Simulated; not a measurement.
# InTe (GaSe-type monolayer): band edges against the vacuum level

How far do hybrids and GW move each band edge of InTe (GaSe-type monolayer) on an absolute scale?

Method: density functionals and G0W0, plane waves, PAW, Coulomb interaction cut off across the vacuum.

## (1) Set-up

The cell holds 4 atoms: 2 In and 2 Te. Its edges and angles: a = 4.388 Å, b = 4.388 Å, c = 34.400 Å, α = 90.0°, β = 90.0°, γ = 120.0°. Vacuum lies along c.

The structure was relaxed with PBE. The runs that relaxed it are not among those shown. Spin-orbit coupling is left out unless a step names it. The Coulomb interaction is cut off across the vacuum.

## (2) PBE, 6×6×1 mesh

The cheap functional maps the bands first; the places of the edges decide which points the dearer methods must see.

This step: DFT, PBE, plane waves, PAW; PAW set soft_1.

input.yaml

```yaml
crystal:
  lattice:
    - [4.387624837, 0.0, 0.0]
    - [-2.1938124185, 3.7997945711, 0.0]
    - [0.0, 0.0, 34.4]
  atoms:
    - { symbol: In, position: [0.3333333333, 0.6666666667, 0.541019175] }
    - { symbol: In, position: [0.3333333333, 0.6666666667, 0.458980825] }
    - { symbol: Te, position: [0.6666666667, 0.3333333333, 0.5811509053] }
    - { symbol: Te, position: [0.6666666667, 0.3333333333, 0.4188490947] }
  periodic: [true, true, false]
kpoints:
  mp_grid: { grid: [6, 6, 1] }
  band_path:
    path:
      - [0, 0, 0]
      - [0.5, 0, 0]
      - [0.3333333333333, 0.3333333333333, 0]
      - [0, 0, 0]
    npoints: 10
hamiltonian:
  xc: pbe
  pseudopotentials: { kind: paw, paw: { folder: soft_1 } }
scf:
  occupations: { method: fermi_dirac, width: 0.02 }
  n_extra_bands: 5
output:
  eigenvalues: true
  forces: true
  stress: true
  write_density: true
  write_potential: true
  elf: true
  volumetric_format: npy
```

On the command line:

```
$ dft run input.yaml --threads 3 --pin off --max-ram 92160MiB --backend cuda --events-out ev --progress --plain --runs-dir out --devices 1 --max-vram 13GiB
```

Numbers of over 12 decimals in the logs are rounded to 6 here.

What it wrote:

```text
scf.n_extra_bands = 5 over 29 filled bands (N_el = 58.0): the run solves 34 bands
GPUs: using 1 of 1 available (devices: 1).
Engine: dft, x86_64-unknown-linux-gnu
Pseudopotentials: kind: paw
Pseudopotential: In, paw, valence charge 13, recommended cutoff 420 eV (normal), soft_1/In.paw
Pseudopotential: Te, paw, valence charge 16, recommended cutoff 420 eV (normal), soft_1/Te.paw
Functional definition: PBE
  parameter kappa = 0.804
  parameter beta = 0.066725
  exchange = pbe_x(kappa = kappa, mu = beta*pi^2/3)
  correlation = pbe_c(beta = beta)
device memory: the entry about to start is reckoned to put 6.2 GiB on a device that reports 40.6 GiB free (of which the cap on the GPU budget leaves the run 13.0 GiB)
GPU FFT provider: cuFFT
GPU libraries: cuBLAS 13.8.2, cuFFT 12.4.0, cuSOLVER 12.3.4
Crystal: 4 atoms, lattice volume = 573.519 Å³
Basis set: ecut = 420 eV, 11293 PW (Γ), exchange–correlation on 60×60×480 points (8 copies of the dense FFT grid, shifted against one another)
Bands: 34, of which v1, the nominal top of the filled ones, is band 29 counted from 1 (28 counted from 0)
Symmetry: 12 space group operations
Space group: P-6m2 (ITA 187), of the structure as read, at distance tolerance 8.3e-5 Å
k-points: 7 of 36 (time reversal used)
Non-local potential: In, projectors of the file, l = 0: 2, l = 1: 2, l = 2: 2, l = 3: 1
Non-local potential: Te, projectors of the file, l = 0: 2, l = 1: 2, l = 2: 2, l = 3: 1
PAW form: soft (Blöchl's): semilocal exchange-correlation on the pseudo side does not see the compensation charge
PAW one-centre angular grid: In, 590 points (default); XC on 64 Gauss nodes
PAW one-centre angular grid: Te, 590 points (default); XC on 64 Gauss nodes
Initial density: superposition of atomic densities (neutral atoms: chi_scale 0, normalization atom)
Initial wavefunctions: pseudopotential atomic-orbital guess
GPU buffer pool allocated for 216000 grid points (all kernels)
GPU transforms: local potential and band sums: pruned to the plane-wave sphere, on 30×30×240
Functional: x = pbe(κ = 0.804, μ = 0.219515), c = pbe(β = 0.066725)
iter 1 solved again at ethr=1.62e-3 eV; its pass at ethr=3.10e-3 eV (dr2=9.40e-1 eV) is discarded
SCF iter   1: F=—  HF=-25157.463409 eV  |F-HF|=—  |Δ(HF+E_count)|=         —  Δρ=1.03e-2  dr2=9.38e-1  ethr=1.62e-3  ⟨swp⟩=1.0  Hψ=1778  notcnv=0
preconditioner: auto → Resta (q_TF=auto, 1.862 Å⁻¹)  ε∞=1.6  [insulator: Δε(μ)=1.386 eV  Ē_g=12.430 eV  σ=0.020 eV  W_gap=1.00  n_scr=74 (ndim 8)  ℏωp=9.6 eV  f_vac=0.718  D(μ)=0.00/eV (n_scr^D=0)  ε∞_Penn≈1.6  vacuum switching on, ρ_ref=1.1e-2 e/Å³]
SCF iter   2: F=—  HF=-25157.312044 eV  |F-HF|=—  |Δ(HF+E_count)|=   1.51e-1  Δρ=5.64e-3  dr2=2.86e-1  ethr=1.62e-3  ⟨swp⟩=4.6  Hψ=506  notcnv=0
SCF iter   3: F=—  HF=-25157.309922 eV  |F-HF|=—  |Δ(HF+E_count)|=   2.12e-3  Δρ=3.03e-3  dr2=1.69e-1  ethr=4.93e-4  ⟨swp⟩=4.0  Hψ=508  notcnv=0  defer=7
SCF iter   4: F=—  HF=-25157.288264 eV  |F-HF|=—  |Δ(HF+E_count)|=   2.17e-2  Δρ=8.74e-4  dr2=4.50e-3  ethr=2.92e-4  ⟨swp⟩=3.4  Hψ=343  notcnv=0  defer=7
SCF iter   5: F=—  HF=-25157.289999 eV  |F-HF|=—  |Δ(HF+E_count)|=   1.74e-3  Δρ=2.88e-4  dr2=4.10e-4  ethr=7.76e-6  ⟨swp⟩=3.9  Hψ=609  notcnv=0  defer=7
SCF iter   6: F=—  HF=-25157.289823 eV  |F-HF|=—  |Δ(HF+E_count)|=   1.76e-4  Δρ=1.00e-4  dr2=4.05e-5  ethr=7.06e-7  ⟨swp⟩=2.1  Hψ=389  notcnv=0  defer=7
SCF iter   7: F=—  HF=-25157.290220 eV  |F-HF|=—  |Δ(HF+E_count)|=   3.98e-4  Δρ=2.14e-5  dr2=4.07e-6  ethr=6.98e-8  ⟨swp⟩=3.1  Hψ=444  notcnv=0  defer=7
SCF iter   8: F=—  HF=-25157.290221 eV  |F-HF|=—  |Δ(HF+E_count)|=   8.90e-7  Δρ=8.25e-6  dr2=3.80e-7  ethr=7.02e-9  ⟨swp⟩=3.0  Hψ=464  notcnv=0  defer=7
SCF iter   9: F=-25157.290221 eV  HF=-25157.290221 eV  |F-HF|=4.52e-9  |Δ(HF+E_count)|=   1.52e-7  Δρ=1.24e-6  dr2=9.43e-9  ethr=1.72e-10  ⟨swp⟩=23.3  Hψ=2468  notcnv=0
SCF 1 converged in 9 iterations: F = -25157.290221 eV  dr2 = 9.43e-9
[...]
device memory: the entry about to start is reckoned to put 4.2 GiB on a device that reports 33.8 GiB free (of which the cap on the GPU budget leaves the run 13.0 GiB)
NSCF: frozen V_eff on 31 k-points
SCF converged after 9 iterations
Free energy (F): -25157.290221 eV
Harris-Foulkes:  -25157.290221 eV  (|F-HF|=4.52e-9)
Internal energy: -25157.290221 eV  (E = F + TS)
E sigma→0 (E₀):  -25157.290221 eV
Fermi energy:    -4.737076 eV
--- Per-component energies (eV) ---
  E_band       = -1385.552750
  E_kinetic    = 778.201577
  E_local      = -114339.016216  (includes V_loc(G=0)·N_el)
  E_nonlocal   = 786.185636
  E_hartree    = 56558.370550
  E_xc         = -528.672833
  E_vxc        = -379.593780  (∫ρ·V_xc dr)
  E_paw        = -17761.914408  (= ΣΔE_a)
  E_vpaw       = -1348.065679  (= ΣTr[D̂ρ^β])
  E_aug_tail   = 0.000497  (compensation charges beyond the density's cutoff)
  E_ewald      = 49349.554976
  E_smearing   = -0.000000  (= −TS)
  E_closure    = -0.000000  (closes the sum)
  Σ components = -25157.290221   (vs F -25157.290221, Δ=0.00e0)
--- Forces (eV/Å), atoms counted from 1 ---
  atom   1  In     0.00000000    -0.00000000     0.00239065
  atom   2  In     0.00000000    -0.00000000    -0.00239065
  atom   3  Te    -0.00000000     0.00000000    -0.00000997
  atom   4  Te    -0.00000000     0.00000000     0.00000997
  max |Σ_I F_I| component: 8.79e-17 eV/Å
--- 2D stress c σ (N/m, compression-positive) ---
       -0.013286       0.000000       0.000000
       -0.000000      -0.013286      -0.000000
        0.000000       0.000000       0.000000
  P = ½ c Tr σ = -0.0133 N/m
--- Band table (eV; the first three rows and the last of 7) ---
  k-point 0: bands = [... 25 lower, -5.8435, -5.7345, -5.7345, -5.4569, -4.0775, -3.1982, -1.6681, -1.6681, ... 1 higher]
  k-point 1: bands = [... 25 lower, -6.7291, -6.1620, -6.0152, -5.4335, -3.2797, -2.7545, -1.7344, -1.3534, ... 1 higher]
  k-point 2: bands = [... 25 lower, -6.9599, -6.6647, -6.4717, -5.9039, -3.5349, -3.2812, -1.4542, -1.3724, ... 1 higher]
  k-point 6: bands = [... 25 lower, -7.9626, -7.0149, -6.7006, -6.5221, -3.1262, -3.0667, -1.5542, -0.9350, ... 1 higher]
```

The job ended after 13 s (1 × NVIDIA H100 80GB HBM3 (shared by 6 runs) with 3 threads of AMD EPYC 7R13 (Zen 3), shared host; peak memory 1.1 GiB).

In the SCF lines HF is the Harris–Foulkes energy and dr2 the Hartree energy of the density residual, in eV; the loop may stop once dr2 is under the threshold and the program's other checks hold. Hψ counts applications of the Hamiltonian.

Numbers from this step:

```
filled bands                    : 29
gap                             : 1.325 eV
valence top at                  : k = (0.067, 0.067, 0.000)
conduction bottom at            : Γ
least direct gap                : 1.379 eV
cell height                     : 34.4 Å
thickness between outer atoms   : 5.583 Å
ionisation potential (top face) : 5.403 eV
electron affinity (top face)    : 4.077 eV
```

The gap is indirect, with the least direct gap 0.05 eV higher.

Table of planar mean of the electrostatic potential energy by height above the sheet's middle:

height above the sheet's middle (Å), planar mean of the electrostatic potential energy (eV) and a bar from the least value:
```
       -7        0.0 ##############################
       -6        0.0 ##############################
       -5       -0.1 ##############################
       -4       -1.6 ##########################
       -3       -8.0 ########
       -2      -11.2 
       -1       -8.5 #######
        0       -2.2 ########################
        1       -8.5 #######
        2      -11.2 
        3       -8.0 ########
        4       -1.6 ##########################
        5       -0.1 ##############################
        6        0.0 ##############################
        7        0.0 ##############################
```

## (3) HSE06, 6×6×1 mesh

HSE06 mixes in a quarter of exact exchange at short range. Exchange couples all pairs of k points, which makes a full band path dear, so levels are read on the mesh and at chosen points.

This step: DFT, HSE06, plane waves, PAW; PAW set soft_1.

input.yaml

```yaml
crystal:
  lattice:
    - [4.387624837, 0.0, 0.0]
    - [-2.1938124185, 3.7997945711, 0.0]
    - [0.0, 0.0, 34.4]
  atoms:
    - { symbol: In, position: [0.3333333333, 0.6666666667, 0.541019175] }
    - { symbol: In, position: [0.3333333333, 0.6666666667, 0.458980825] }
    - { symbol: Te, position: [0.6666666667, 0.3333333333, 0.5811509053] }
    - { symbol: Te, position: [0.6666666667, 0.3333333333, 0.4188490947] }
  periodic: [true, true, false]
kpoints:
  mp_grid: { grid: [6, 6, 1] }
  band_path:
    path:
      - [0.0, 0.0, 0.0]
      - [0.5, 0.0, 0.0]
      - [0.3333333333, 0.3333333333, 0.0]
      - [0.0666666667, 0.0666666667, 0.0]
    npoints: 1
hamiltonian:
  xc: hse06
  pseudopotentials: { kind: paw, paw: { folder: soft_1 } }
scf:
  occupations: { method: fixed }
  n_extra_bands: 5
  convergence: { dr2_threshold: 1.0e-10 }
output:
  eigenvalues: true
```

What it wrote:

```text
[...]
GPUs: using 1 of 1 available (devices: 1).
[...]
davidson cushion auto → on  (no smearing: the cushion is to keep the highest requested band from converging to the state above it; pin scf.eigensolver.cushion to override)
[...]
GPU FFT provider: cuFFT
GPU libraries: cuBLAS 13.8.2, cuFFT 12.4.0, cuSOLVER 12.3.4
Crystal: 4 atoms, lattice volume = 573.519 Å³
Basis set: ecut = 420 eV, 11293 PW (Γ)
Bands: 34, of which v1, the nominal top of the filled ones, is band 29 counted from 1 (28 counted from 0)
Symmetry: 12 space group operations
[...]
k-points: 7 of 36 (time reversal used)
[...]
GPU buffer pool allocated for 216000 grid points (all kernels)
[...]
SCF iter   6: F=-25157.293115 eV  HF=-25157.293117 eV  |F-HF|=2.19e-6  |Δ(HF+E_count)|=   1.49e-4  Δρ=1.39e-4  dr2=6.85e-5  ethr=1.45e-6  ⟨swp⟩=3.4  Hψ=658  notcnv=0
SCF 1 stopped early in 6 iterations: F = -25157.293115 eV  dr2 = 6.85e-5
[...]
NSCF: frozen V_eff on 4 k-points
hybrid SCF converged: 2 outer / 12 inner (+6 warm-up), last move |dexx| = 8.63e-7 eV, tail = 1.89e-8 eV
Stability not checked: this state was not tested for a lower state beside it, because the functional holds exact exchange (a hybrid, or Hartree-Fock), whose exchange loop this test does not read (fock_operator; see scf.lower_state_search)
Free energy (F): -25174.203248 eV
Frozen-core exchange: fock
[...]
Internal energy: -25174.203248 eV  (E = F + TS)
E sigma→0 (E₀):  -25174.203248 eV
Fermi energy:    -5.904296 eV
[...]
--- Band table (eV; the first three rows and the last of 7) ---
  k-point 0: bands = [... 25 lower, -6.3709, -6.2521, -6.2521, -5.9050, -3.8742, -2.9799, -1.4081, -1.4081, ... 1 higher]
  k-point 1: bands = [... 25 lower, -7.3280, -6.7141, -6.5576, -5.9043, -3.0442, -2.5637, -1.4582, -1.0693, ... 1 higher]
  k-point 2: bands = [... 25 lower, -7.5973, -7.2637, -7.0596, -6.4114, -3.3304, -3.1702, -1.2263, -1.1374, ... 1 higher]
  k-point 6: bands = [... 25 lower, -8.6845, -7.6750, -7.2699, -7.1440, -2.9950, -2.8708, -1.3349, -0.6735, ... 1 higher]
  the weakly bound empty levels are not read free of the cell's end (exact_exchange)
```

Wall time 39 s (1 × NVIDIA H100 80GB HBM3 (shared by 6 runs) with 3 threads); peak memory 1.7 GiB; 50 s of CPU time.

This step gave:

* gap: 1.992 eV
* valence top at: k = (0.067, 0.067, 0.000)
* conduction bottom at: Γ
* least direct gap: 2.031 eV
* cell height: 34.4 Å
* thickness between outer atoms: 5.583 Å
* ionisation potential (top face): 5.866 eV
* electron affinity (top face): 3.874 eV
* exact-exchange fraction: 0.25

The gap stands +0.67 eV against PBE.

## (4) PBE0, 6×6×1 mesh

PBE0 differs from HSE06 by long-range exchange, so the pair shows what that tail is worth.

This step: DFT, PBE0, plane waves, PAW; PAW set soft_1.

input.yaml: that of step 3 with these lines changed.

```diff
@@ -21,3 +21,3 @@
 hamiltonian:
-  xc: hse06
+  xc: pbe0
   pseudopotentials: { kind: paw, paw: { folder: soft_1 } }
@@ -26,4 +26,7 @@
   n_extra_bands: 5
-  convergence: { dr2_threshold: 1.0e-10 }
 output:
   eigenvalues: true
+  write_density: true
+  write_potential: true
+  elf: true
+  volumetric_format: npy
```

What it wrote:

```text
[...]
GPUs: using 1 of 1 available (devices: 1).
[...]
GPU FFT provider: cuFFT
GPU libraries: cuBLAS 13.8.2, cuFFT 12.4.0, cuSOLVER 12.3.4
Crystal: 4 atoms, lattice volume = 573.519 Å³
Basis set: ecut = 420 eV, 11293 PW (Γ)
Bands: 34, of which v1, the nominal top of the filled ones, is band 29 counted from 1 (28 counted from 0)
Symmetry: 12 space group operations
[...]
k-points: 7 of 36 (time reversal used)
[...]
k-point 0: bands = [... 25 lower, -6.7052, -6.5804, -6.5804, -6.2439, -3.5834, -2.6703, -1.0588, -1.0588, ... 1 higher]
  k-point 1: bands = [... 25 lower, -7.6904, -7.0562, -6.8934, -6.2406, -2.7234, -2.2399, -1.1137, -0.7125, ... 1 higher]
  k-point 2: bands = [... 25 lower, -7.9725, -7.6192, -7.4075, -6.7563, -3.0060, -2.8559, -0.8800, -0.7922, ... 1 higher]
  k-point 6: bands = [... 25 lower, -9.0803, -8.0588, -7.6284, -7.5047, -2.6761, -2.5277, -0.9854, -0.3185, ... 1 higher]
  the weakly bound empty levels are not read free of the cell's end (exact_exchange)
[key lines of the parts left out:]
Free energy (F): -25171.094834 eV
Fermi energy:    -6.240624 eV
```

It took 35 s on 1 × NVIDIA H100 80GB HBM3 (shared by 6 runs) with 3 threads; peak memory 1.8 GiB; 51 s of CPU time.

This step gave:

```yaml
gap: 2.620 eV
valence_top_at: k = (0.067, 0.067, 0.000)
conduction_bottom_at: Γ
least_direct_gap: 2.661 eV
ionisation_potential_top_face: 6.203 eV
electron_affinity_top_face: 3.583 eV
```

The gap stands +1.29 eV against PBE.

## (5) G0W0@PBE, 275 bands, 6×6×1 mesh

G0W0 replaces the xc potential by the self-energy, built once from these orbitals. Only a window of levels is corrected, while the sums run over the empty bands that the input names. This step takes PAW set soft_1 files.

This step: G0W0 on PBE, plane waves, PAW; PAW set soft_1.

input.yaml

```yaml
crystal:
  lattice:
    - [4.387624837, 0.0, 0.0]
    - [-2.1938124185, 3.7997945711, 0.0]
    - [0.0, 0.0, 34.4]
  atoms:
    - { symbol: In, position: [0.3333333333, 0.6666666667, 0.541019175] }
    - { symbol: In, position: [0.3333333333, 0.6666666667, 0.458980825] }
    - { symbol: Te, position: [0.6666666667, 0.3333333333, 0.5811509053] }
    - { symbol: Te, position: [0.6666666667, 0.3333333333, 0.4188490947] }
  periodic: [true, true, false]
kpoints:
  mp_grid: { grid: [6, 6, 1] }
hamiltonian:
  xc: pbe
  pseudopotentials: { kind: paw, paw: { folder: soft_1 } }
scf:
  occupations: { method: fixed }
gw:
  n_empty_bands: 246
  ecut_chi: 33.0
  qp_bands: [v2, c2]
  qp_kpoints: band_edges
  screening: { model: contour_deformation }
```

What it wrote:

```text
GPUs: using 1 of 1 available (devices: 1).
[...]
GPU FFT provider: cuFFT
GPU libraries: cuBLAS 13.8.2, cuFFT 12.4.0, cuSOLVER 12.3.4
Crystal: 4 atoms, lattice volume = 573.519 Å³
Basis set: ecut = 420 eV, 11293 PW (Γ)
Bands: 35, of which v1, the nominal top of the filled ones, is band 29 counted from 1 (28 counted from 0)
Symmetry: 12 space group operations
[...]
k-points: 7 of 36 (time reversal used)
[...]
1    31     -2.7545    -7.1725    -3.1256   -10.9306  0.7571    -2.1069    -2.1221  root
[...]
6    28     -6.7006   -13.9420     1.5704   -12.0312  0.7289    -7.0451    -7.0408  root
     6    29     -6.5220   -15.1518     2.0456   -12.7840  0.7064    -6.8490    -6.8441  root
     6    30     -3.1261    -9.7590    -2.8749   -13.5295  0.7483    -2.1996    -2.2306  root
     6    31     -3.0667    -6.1339    -2.9115    -9.4207  0.7591    -2.6872    -2.6915  root
[key lines of the parts left out:]
SCF converged after 9 iterations
Free energy (F): -25157.290211 eV
Fermi energy:    -5.433473 eV
```

Elapsed: 23 s, on 1 × NVIDIA H100 80GB HBM3 (shared by 6 runs) with 3 threads; peak memory 1.6 GiB; 28 s of CPU time.

Numbers from this step:

```
bands summed                                 : 275
plane waves in the screening matrix          : 237
G0W0 gap on the mesh                         : 2.387 eV
k of the valence top                         : 0, 0.1667, 0
k of the conduction bottom                   : 0, 0, 0
starting gap on the mesh                     : 1.356 eV
least direct G0W0 gap on the computed points : 2.428 eV
```

The gap on the mesh goes from 1.36 eV to 2.39 eV, a correction of +1.03 eV. Between the two edge states, bare exchange in place of the xc potential would open the gap by 4.81 eV, and correlation takes back 3.78 eV. The start differs from the 1.33 eV found before because this mesh misses an edge.

(Part 1 of 2 ends here.)

[Paths, hosts, dates, memory and timing lines, banners, echoed tables and standing remarks are left out of the program output.]

[Logs are printed without paths, hosts, clocks, repeated set-up lines and the standing remarks that a program may print on its own settings, such as how far it seeks lower states.]

[Runs of the session that timed out or met a known fault of the program may be left out.]

[Cells called generated may have been cut or substituted from an entry of the Crystallography Open Database or the Materials Project.]

[Hosts, paths, dates, database ids (printed as entryN), source tags and the programs' standing remarks are cut or masked in the printed files.]
